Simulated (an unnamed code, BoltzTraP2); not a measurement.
# Strain and the band edges of LaAuSe2 (invented, alpha-NaFeO2 type)

What does a small strain do to the gap and valleys of LaAuSe2 (invented, alpha-NaFeO2 type)? The cell was relaxed beforehand at this level; its volume lies 19.2 % under that of the starting entry.

Method: DFT PBEsol, scalar-relativistic, plane waves, PAW, in the unnamed code.

**1. The structure**

Symmetry: R-3m, No. 166, trigonal system. The conventional cell has a = 4.436 Å, b = 4.436 Å, c = 16.870 Å, α = 90.00°, β = 90.00°, γ = 120.00°. Nearest to Au lie 6 Se at 2.87 Å. Nearest to La lie 6 Se at 2.98 Å. Nearest to Se lie 3 Au at 2.87 Å and 3 La at 2.98 Å. Farther neighbours and most contacts between anions are not listed.

**2. Tight relaxation**

The runs that follow take small differences, which need a base closer to rest than an ordinary relaxation gives.

Input file input.yaml:

```yaml
crystal:
  lattice:
    - [2.2179433938, 1.2805300844, 5.6233733412]
    - [-2.2179433938, 1.2805300844, 5.6233733412]
    - [0.0, -2.5610605621, 5.6233732516]
  atoms:
    - { symbol: Au, position: [1.0, 0.0, 0.0] }
    - { symbol: La, position: [0.5, 0.5, 0.5] }
    - { symbol: Se, position: [0.2566290483, 0.2566290483, 0.2566290483] }
    - { symbol: Se, position: [0.7433709517, 0.7433709517, 0.7433709517] }
kpoints:
  mp_grid: { grid: [9, 9, 9] }
hamiltonian:
  xc: pbesol
scf:
  occupations: { method: fixed }
output:
  forces: true
  stress: true
  eigenvalues: true
relax:
  adjacent_minimum: "off"
  f_tol: 0.001
  max_steps: 60
  cell: { stress_tol: 0.01 }
```

The run is started by

```
> dft run input.yaml --threads 2 --pin off --max-ram 5120MiB --backend cpu --events-out ev --progress --plain --runs-dir out
```

Numbers of over 12 decimals in the logs are rounded to 6 here.

The log of the run:

```text
Engine: dft, aarch64-unknown-linux-gnu
Pseudopotentials: kind: paw
Pseudopotential: Au, paw, valence charge 19, recommended cutoff 420 eV (normal), Au.paw
Pseudopotential: La, paw, valence charge 11, recommended cutoff 420 eV (normal), La.paw
Pseudopotential: Se, paw, valence charge 16, recommended cutoff 420 eV (normal), Se.paw
Functional definition: PBEsol
  exchange = pbesol_x
[...]
cell:  # Å, volume = 95.7944 Å³
    - [2.218875, 1.281068, 5.616730]
    - [-2.218875, 1.281068, 5.616730]
    - [0, -2.562137, 5.616730]
  atoms:
    - { symbol: Au, position: [1.0, 0.0, -5.551115123125783e-17] }
    - { symbol: La, position: [0.500000, 0.500000, 0.5] }
    - { symbol: Se, position: [0.256649, 0.256649, 0.256649] }
    - { symbol: Se, position: [0.743351, 0.743351, 0.743351] }
[key lines of the parts left out:]
SCF converged after 5 iterations
Free energy (F): -30020.962609 eV
Fermi energy:    12.033464 eV
P = ⅓ Tr σ = -0.0050 GPa (-0.050 kbar)
```

The job ended after 30 s (2 threads of Arm Neoverse V2, shared host; peak memory 0.6 GiB; 60 s of CPU time).

Relaxation path:

| step | energy less that of the first step (eV) | largest force component (eV/Å) | pressure (GPa) | volume (Å³) |
| --- | --- | --- | --- | --- |
| 1 | 0.0000 | 0.0001 | 0.00 | 95.83 |
| 2 | 0.0000 | 0.0002 | 0.00 | 95.81 |
| 3 | 0.0000 | 0.0010 | 0.00 | 95.79 |
| 4* | 0.0000 | 0.0010 | 0.00 | 95.79 |

Relaxation steps marked * repeat the geometry before them on a plane-wave basis chosen anew for their cell, so energy and pressure can jump there.

Forces are held to the 12 operations that the run works with; a distortion that breaks them can't arise in this run.

| conventional cell, symmetrised | before | after | change |
| --- | --- | --- | --- |
| a (Å) | 4.436 | 4.438 | +0.0 % |
| b (Å) | 4.436 | 4.438 | +0.0 % |
| c (Å) | 16.870 | 16.850 | -0.1 % |
| volume (Å³/atom) | 23.96 | 23.95 | -0.0 % |

Final coordinates:

```xyz
4
Lattice="2.2189 1.2811 5.6167 -2.2189 1.2811 5.6167 0.0000 -2.5621 5.6167" Properties=species:S:1:pos:R:3 pbc="T T T"
Au    2.2189    1.2811    5.6167
La    0.0000    0.0000    8.4251
Se    0.0000    0.0000    4.3246
Se    0.0000    0.0000   12.5256
```

This step gave:

```
free energy                         : -30020.9626 eV
pressure                            : -0.004968 GPa
energy per atom                     : -7505.2407 eV
volume per atom                     : 23.95 Å³
VBM k                               : 0.2222, 0.4444, -0.3333
CBM k                               : 0, 0, 0
gap on the ground-state mesh        : 0.6521 eV
direct gap on the ground-state mesh : 1.293 eV
```

**3. Curvature at the band edges**

The curvature is taken from levels at small steps around each extremum, in 13 directions and at two step lengths.

Input file input.yaml:

```yaml
crystal:
  lattice:
    - [2.2188752466, 1.28106809, 5.6167296463]
    - [-2.2188752466, 1.28106809, 5.6167296463]
    - [0.0, -2.5621365729, 5.6167295566]
  atoms:
    - { symbol: Au, position: [1.0, 0.0, 0.0] }
    - { symbol: La, position: [0.5, 0.5, 0.5] }
    - { symbol: Se, position: [0.2566485223, 0.2566485223, 0.2566485223] }
    - { symbol: Se, position: [0.7433514777, 0.7433514777, 0.7433514777] }
kpoints:
  mp_grid: { grid: [9, 9, 9] }
hamiltonian:
  xc: pbesol
scf:
  occupations: { method: gaussian, width: 0.01 }
  n_extra_bands: 10
output:
  eigenvalues: true
  eigenstates:
    kpoints:
      - [0.0, 0.0, 0.0]
      - [0.00282516, -0.00282516, 0.0]
      - [0.001631107, 0.001631107, -0.003262214]
      - [0.007151442, 0.007151442, 0.007151442]
      - [0.003151056, -0.000844323, -0.002306733]
      - [0.000844323, -0.003151056, 0.002306733]
      - [0.007054523, 0.003059144, 0.005056833]
      - [-0.003059144, -0.007054523, -0.005056833]
      [... 257 more points cut here ...]
checkpoint:
  read: start.run
  write: ck
  compress: false
  write_wavefunctions: false
  write_every: 100000
```

The log of the run:

```text
Warning: checkpoint.read: basis.xc_grid differs: saved 2, current 1 (points along each axis for each point of the dense box; where the key is left out runs that use forces, runs that use the stress, dielectric runs by a finite field, finite-displacement phonons, runs of phonons.displacement_patterns under a GGA or a meta-GGA, phonons by method: dfpt, dielectric runs by the response, runs on support functions, runs on [...]
[...]
--- Band table (eV; the first three rows and the last of 85) ---
  k-point 0: bands = [... 27 lower, 10.4405, 10.6359, 10.6359, 11.3929, 12.6855, 14.0853, 14.4574, 14.4574, ... 6 higher]
  k-point 1: bands = [... 27 lower, 10.1725, 10.6221, 10.9027, 11.6332, 13.2357, 13.8279, 14.3009, 14.3922, ... 6 higher]
  k-point 2: bands = [... 27 lower, 9.7820, 10.1410, 11.2705, 11.5586, 13.2723, 13.9279, 14.2594, 14.5006, ... 6 higher]
  k-point 84: bands = [... 27 lower, 9.7290, 9.9016, 11.4705, 11.6464, 13.4520, 13.7794, 14.0375, 14.3734, ... 6 higher]
[key lines of the parts left out:]
SCF converged after 2 iterations
Free energy (F): -30020.962611 eV
Fermi energy:    12.359692 eV
```

Elapsed: 20 s, on 2 threads; peak memory 0.74 GiB; 39 s of CPU time.

Numbers from this step:

| Quantity | Value |
| --- | --- |
| gap | 0.5958 eV |
| least direct gap at the extrema | 1.293 eV |

Principal masses from central differences at 0.008 and 0.03 1/Å; none where several bands meet, where no mass tensor could be fitted or where the gap at the point is too small for a parabola; further search points (duplicates, points on the flank of a listed extremum, points without a mass tensor) are left out. Band extrema:

| band | point | k1 | k2 | k3 | valleys in the zone | degeneracy | E - E_VBM (eV) | direct gap there (eV) | m1 (m_e) | m2 (m_e) | m3 (m_e) | DOS mass of one valley (m_e) | conductivity mass (m_e) | non-parabolicity (1/eV) |
| --- | --- | --- | --- | --- | --- | --- | --- | --- | --- | --- | --- | --- | --- | --- |
| conduction | Γ | 0 | 0 | 0 | 1 | 1 | 0.5958 | 1.293 | 0.161 | 0.17 | 0.17 | 0.167 | 0.167 | - |
| conduction | (0.23,0.23,0.44) | 0.2267 | 0.2267 | 0.4437 | 6 | 1 | 0.7489 | 1.889 | 0.185 | 0.255 | 0.401 | 0.267 | 0.254 | - |
| conduction | Γ-S_0 0.64 | 0 | 0.2261 | -0.2261 | 6 | 1 | 1.24 | 1.977 | 0.325 | 0.572 | 0.667 | 0.498 | 0.474 | - |
| valence | (-0.75,-0.5,-0.25) | 0.249 | 0.5 | -0.249 | 6 | 1 | 0 | 1.735 | 0.164 | 0.816 | 1.42 | 0.574 | 0.373 | - |

The refined gap is 0.596 eV, 56 meV under the value on the ground-state mesh, which misses an extremum. Spin–orbit coupling is left out, and with these heavy atoms it can move the edges and change the masses.

**4. Strained cell: uniform, +0.5 %**

Uniform scaling of the cell gives the volume potentials and the stiffness against it.

The cell differs from the one that the last finished run ended in (a 6.174 → 6.204 Å, b 6.174 → 6.204 Å, c 6.174 → 6.204 Å).

Input file input.yaml:

```yaml
crystal:
  lattice:
    - [2.2299696229, 1.2874734304, 5.6448132945]
    - [-2.2299696229, 1.2874734304, 5.6448132945]
    - [0.0, -2.5749472557, 5.6448132044]
  atoms:
    - { symbol: Au, position: [1.0, 0.0, 0.0] }
    - { symbol: La, position: [0.5, 0.5, 0.5] }
    - { symbol: Se, position: [0.2566485223, 0.2566485223, 0.2566485223] }
    - { symbol: Se, position: [0.7433514777, 0.7433514777, 0.7433514777] }
kpoints:
  mp_grid: { grid: [6, 6, 6] }
hamiltonian:
  xc: pbesol
scf:
  occupations: { method: gaussian, width: 0.01 }
  n_extra_bands: 7
output:
  forces: true
  stress: true
  eigenvalues: true
  eigenstates:
    kpoints:
      - [0.0, 0.0, 0.0]
      - [-0.226682008, -0.226682008, -0.443729499]
      - [-0.226682008, -0.443729499, -0.226682008]
      - [-0.443729499, -0.226682008, -0.226682008]
      - [0.0, -0.226143239, 0.226143239]
      - [-0.226143239, 0.0, 0.226143239]
      - [-0.226143239, 0.226143239, 0.0]
      - [-0.249010009, 0.5, 0.249026649]
      - [-0.249010009, 0.249026649, 0.5]
      - [0.5, -0.249010009, 0.249026649]
  write_potential: true
  volumetric_format: npy
relax:
  adjacent_minimum: "off"
  f_tol: 0.002
  max_steps: 30
```

The log of the run:

```text
[...]
--- Relaxed structure (4 steps of the walk, 3 accepted, 0 SCFs on fresh bases) ---
  F+E_penalty+E_count = -30020.95505658 eV   max|allowed force component| = 1.005e-4 eV/Å
  atoms:
    - { symbol: Au, position: [1.0, 0.0, -5.551115123125783e-17] }
    - { symbol: La, position: [0.5, 0.5, 0.5] }
    - { symbol: Se, position: [0.256379, 0.256379, 0.256379] }
    - { symbol: Se, position: [0.743621, 0.743621, 0.743621] }
[key lines of the parts left out:]
SCF converged after 2 iterations
Free energy (F): -30020.955057 eV
Fermi energy:    12.044610 eV
P = ⅓ Tr σ = -1.0844 GPa (-10.844 kbar)
```

Wall time 13 s (2 threads); peak memory 0.5 GiB.

Hardly anything moved in the relaxation; the energy changed by under 0.2 meV an atom.

From the run's Fermi level; bands 1 to 31 are filled. Levels at the listed points:

| k1 | k2 | k3 | band 29 (eV) | band 30 (eV) | band 31 (eV) | band 32 (eV) | band 33 (eV) | band 34 (eV) |
| --- | --- | --- | --- | --- | --- | --- | --- | --- |
| 0 | 0 | 0 | -1.654 | -1.654 | -0.8974 | 0.3296 | 1.78 | 2.13 |
| -0.2267 | -0.2267 | -0.4437 | -1.602 | -1.586 | -1.338 | 0.5231 | 1.813 | 1.946 |
| -0.2267 | -0.4437 | -0.2267 | -1.602 | -1.586 | -1.338 | 0.5231 | 1.813 | 1.946 |
| -0.4437 | -0.2267 | -0.2267 | -1.602 | -1.586 | -1.338 | 0.5231 | 1.813 | 1.946 |
| 0 | -0.2261 | 0.2261 | -2.236 | -1.314 | -0.9451 | 1.008 | 1.758 | 1.964 |
| -0.2261 | 0 | 0.2261 | -2.236 | -1.314 | -0.9451 | 1.008 | 1.758 | 1.964 |
| -0.2261 | 0.2261 | 0 | -2.236 | -1.314 | -0.9451 | 1.008 | 1.758 | 1.964 |
| -0.249 | 0.5 | 0.249 | -2.4 | -0.7316 | -0.2325 | 1.531 | 1.64 | 1.997 |
| -0.249 | 0.249 | 0.5 | -2.4 | -0.7316 | -0.2325 | 1.531 | 1.64 | 1.997 |
| 0.5 | -0.249 | 0.249 | -2.4 | -0.7316 | -0.2325 | 1.531 | 1.64 | 1.997 |

The pressure is -1.08 GPa.

**5. Strained cell: uniform, -0.5 %**

The same strain reversed: the difference of the two runs gives the linear term.

The cell differs from the one that the last finished run ended in (a 6.204 → 6.143 Å, b 6.204 → 6.143 Å, c 6.204 → 6.143 Å).

input.yaml: that of step 4 with these lines changed.

```diff
@@ -2,5 +2,5 @@
   lattice:
-    - [2.2299696229, 1.2874734304, 5.6448132945]
-    - [-2.2299696229, 1.2874734304, 5.6448132945]
-    - [0.0, -2.5749472557, 5.6448132044]
+    - [2.2077808704, 1.2746627495, 5.588645998]
+    - [-2.2077808704, 1.2746627495, 5.588645998]
+    - [0.0, -2.54932589, 5.5886459089]
   atoms:
```

The log of the run:

```text
[...]
Crystal: 4 atoms, lattice volume = 94.365 Å³
Basis set: ecut = 420 eV, 1849 PW (Γ), exchange–correlation on 90×90×90 points (8 copies of the dense FFT grid, shifted against one another)
Bands: 38, of which v1, the nominal top of the filled ones, is band 31 counted from 1 (30 counted from 0)
Symmetry: 12 space group operations
[...]
--- Relaxed structure (3 steps of the walk, 2 accepted, 0 SCFs on fresh bases) ---
  F+E_penalty+E_count = -30020.95460905 eV   max|allowed force component| = 1.435e-5 eV/Å
  atoms:
    - { symbol: Au, position: [1.0, 5.551115123125783e-17, 5.551115123125783e-17] }
    - { symbol: La, position: [0.5, 0.5, 0.5] }
    - { symbol: Se, position: [0.256764, 0.256764, 0.256764] }
    - { symbol: Se, position: [0.743236, 0.743236, 0.743236] }
[key lines of the parts left out:]
SCF converged after 5 iterations
Free energy (F): -30020.954609 eV
Fermi energy:    12.633368 eV
P = ⅓ Tr σ = 1.2005 GPa (12.005 kbar)
```

The job ended after 11 s (2 threads; peak memory 0.5 GiB).

No atom moved by 0.005 Å in the relaxation.

From the run's Fermi level; bands 1 to 31 are filled. Levels at the listed points:

| k1 | k2 | k3 | band 29 (eV) | band 30 (eV) | band 31 (eV) | band 32 (eV) | band 33 (eV) | band 34 (eV) |
| --- | --- | --- | --- | --- | --- | --- | --- | --- |
| 0 | 0 | 0 | -1.753 | -1.753 | -0.9926 | 0.3695 | 1.723 | 2.091 |
| -0.2267 | -0.2267 | -0.4437 | -1.688 | -1.687 | -1.44 | 0.4793 | 1.771 | 1.914 |
| -0.2267 | -0.4437 | -0.2267 | -1.688 | -1.687 | -1.44 | 0.4793 | 1.771 | 1.914 |
| -0.4437 | -0.2267 | -0.2267 | -1.688 | -1.687 | -1.44 | 0.4793 | 1.771 | 1.914 |
| 0 | -0.2261 | 0.2261 | -2.376 | -1.376 | -1.021 | 0.9748 | 1.718 | 1.953 |
| -0.2261 | 0 | 0.2261 | -2.376 | -1.376 | -1.021 | 0.9748 | 1.718 | 1.953 |
| -0.2261 | 0.2261 | 0 | -2.376 | -1.376 | -1.021 | 0.9748 | 1.718 | 1.953 |
| -0.249 | 0.5 | 0.249 | -2.539 | -0.7731 | -0.2623 | 1.447 | 1.625 | 1.992 |
| -0.249 | 0.249 | 0.5 | -2.539 | -0.7731 | -0.2623 | 1.447 | 1.625 | 1.992 |
| 0.5 | -0.249 | 0.249 | -2.539 | -0.7731 | -0.2623 | 1.447 | 1.625 | 1.992 |

The pressure is 1.20 GPa.

**6. Strained cell: along x, +0.5 %**

A stretch along x gives the potentials and stresses for that axis.

The cell differs from the one that the last finished run ended in (a 6.143 → 6.178 Å, b 6.143 → 6.178 Å, c 6.143 → 6.174 Å).

input.yaml: that of step 5 with these lines changed.

```diff
@@ -2,5 +2,5 @@
   lattice:
-    - [2.2077808704, 1.2746627495, 5.588645998]
-    - [-2.2077808704, 1.2746627495, 5.588645998]
-    - [0.0, -2.54932589, 5.5886459089]
+    - [2.2299696229, 1.28106809, 5.6167296463]
+    - [-2.2299696229, 1.28106809, 5.6167296463]
+    - [0.0, -2.5621365729, 5.6167295566]
   atoms:
```

The log of the run:

```text
[...]
Crystal: 4 atoms, lattice volume = 96.273 Å³
Basis set: ecut = 420 eV, 1911 PW (Γ), exchange–correlation on 90×90×90 points (8 copies of the dense FFT grid, shifted against one another)
Bands: 38, of which v1, the nominal top of the filled ones, is band 31 counted from 1 (30 counted from 0)
Symmetry: 4 space group operations
[...]
--- Relaxed structure (3 steps of the walk, 3 accepted, 0 SCFs on fresh bases) ---
  F+E_penalty+E_count = -30020.95931796 eV   max|allowed force component| = 1.526e-3 eV/Å
  atoms:
    - { symbol: Au, position: [1.0, 5.551115123125783e-17, 5.551115123125783e-17] }
    - { symbol: La, position: [0.5, 0.5, 0.5] }
    - { symbol: Se, position: [0.255542, 0.255542, 0.258526] }
    - { symbol: Se, position: [0.744458, 0.744458, 0.741474] }
[key lines of the parts left out:]
SCF converged after 5 iterations
Free energy (F): -30020.959318 eV
Fermi energy:    12.240844 eV
P = ⅓ Tr σ = -0.4029 GPa (-4.029 kbar)
```

Run time: 23 s. Hardware: 2 threads; peak memory 0.58 GiB; 45 s of CPU time.

Step by step:

| step | energy less that of the first step (eV) | largest force component (eV/Å) |
| --- | --- | --- |
| 1 | 0.0000 | 0.0293 |
| 2 | -0.0002 | 0.0194 |
| 3 | -0.0002 | 0.0015 |

The run keeps the 4 symmetry operations that it works with, so distortions that break them were not tested.

The relaxed structure:

```cif
data_structure
_symmetry_space_group_name_H-M 'P 1'
_symmetry_Int_Tables_number 1
_cell_length_a 6.1775
_cell_length_b 6.1775
_cell_length_c 6.1735
_cell_angle_alpha 42.170
_cell_angle_beta 42.170
_cell_angle_gamma 42.321
_cell_volume 96.27
loop_
_atom_site_label
_atom_site_type_symbol
_atom_site_fract_x
_atom_site_fract_y
_atom_site_fract_z
_atom_site_occupancy
Au1 Au 0.00000 0.00000 0.00000 1
La2 La 0.50000 0.50000 0.50000 1
Se3 Se 0.25554 0.25554 0.25853 1
Se4 Se 0.74446 0.74446 0.74147 1
```

From the run's Fermi level; bands 1 to 31 are filled. Levels at the listed points:

| k1 | k2 | k3 | band 29 (eV) | band 30 (eV) | band 31 (eV) | band 32 (eV) | band 33 (eV) | band 34 (eV) |
| --- | --- | --- | --- | --- | --- | --- | --- | --- |
| 0 | 0 | 0 | -1.698 | -1.679 | -0.9258 | 0.3331 | 1.758 | 2.11 |
| -0.2267 | -0.2267 | -0.4437 | -1.638 | -1.624 | -1.352 | 0.5085 | 1.808 | 1.922 |
| -0.2267 | -0.4437 | -0.2267 | -1.646 | -1.609 | -1.374 | 0.4976 | 1.793 | 1.936 |
| -0.4437 | -0.2267 | -0.2267 | -1.646 | -1.609 | -1.374 | 0.4976 | 1.793 | 1.936 |
| 0 | -0.2261 | 0.2261 | -2.284 | -1.347 | -0.9689 | 0.9984 | 1.743 | 1.957 |
| -0.2261 | 0 | 0.2261 | -2.284 | -1.347 | -0.9689 | 0.9984 | 1.743 | 1.957 |
| -0.2261 | 0.2261 | 0 | -2.296 | -1.319 | -0.9791 | 0.9792 | 1.741 | 1.958 |
| -0.249 | 0.5 | 0.249 | -2.436 | -0.7384 | -0.2516 | 1.502 | 1.631 | 1.998 |
| -0.249 | 0.249 | 0.5 | -2.459 | -0.7725 | -0.2307 | 1.502 | 1.625 | 1.992 |
| 0.5 | -0.249 | 0.249 | -2.436 | -0.7384 | -0.2516 | 1.502 | 1.631 | 1.998 |

From the first step to the last the energy fell by 0.000 eV, and the largest move was 0.008 Å (Se4 and 1 other atom alike).

[end of part 1 of 2]

[Launcher and loader lines and one remark on files are left out of these logs.]

[Logs are printed without paths, hosts, clocks, repeated set-up lines and the standing remarks that a program may print on its own settings, such as how far it seeks lower states.]

[Hosts, paths, dates, database ids (printed as entryN), source tags and the programs' standing remarks are cut or masked in the printed files.]
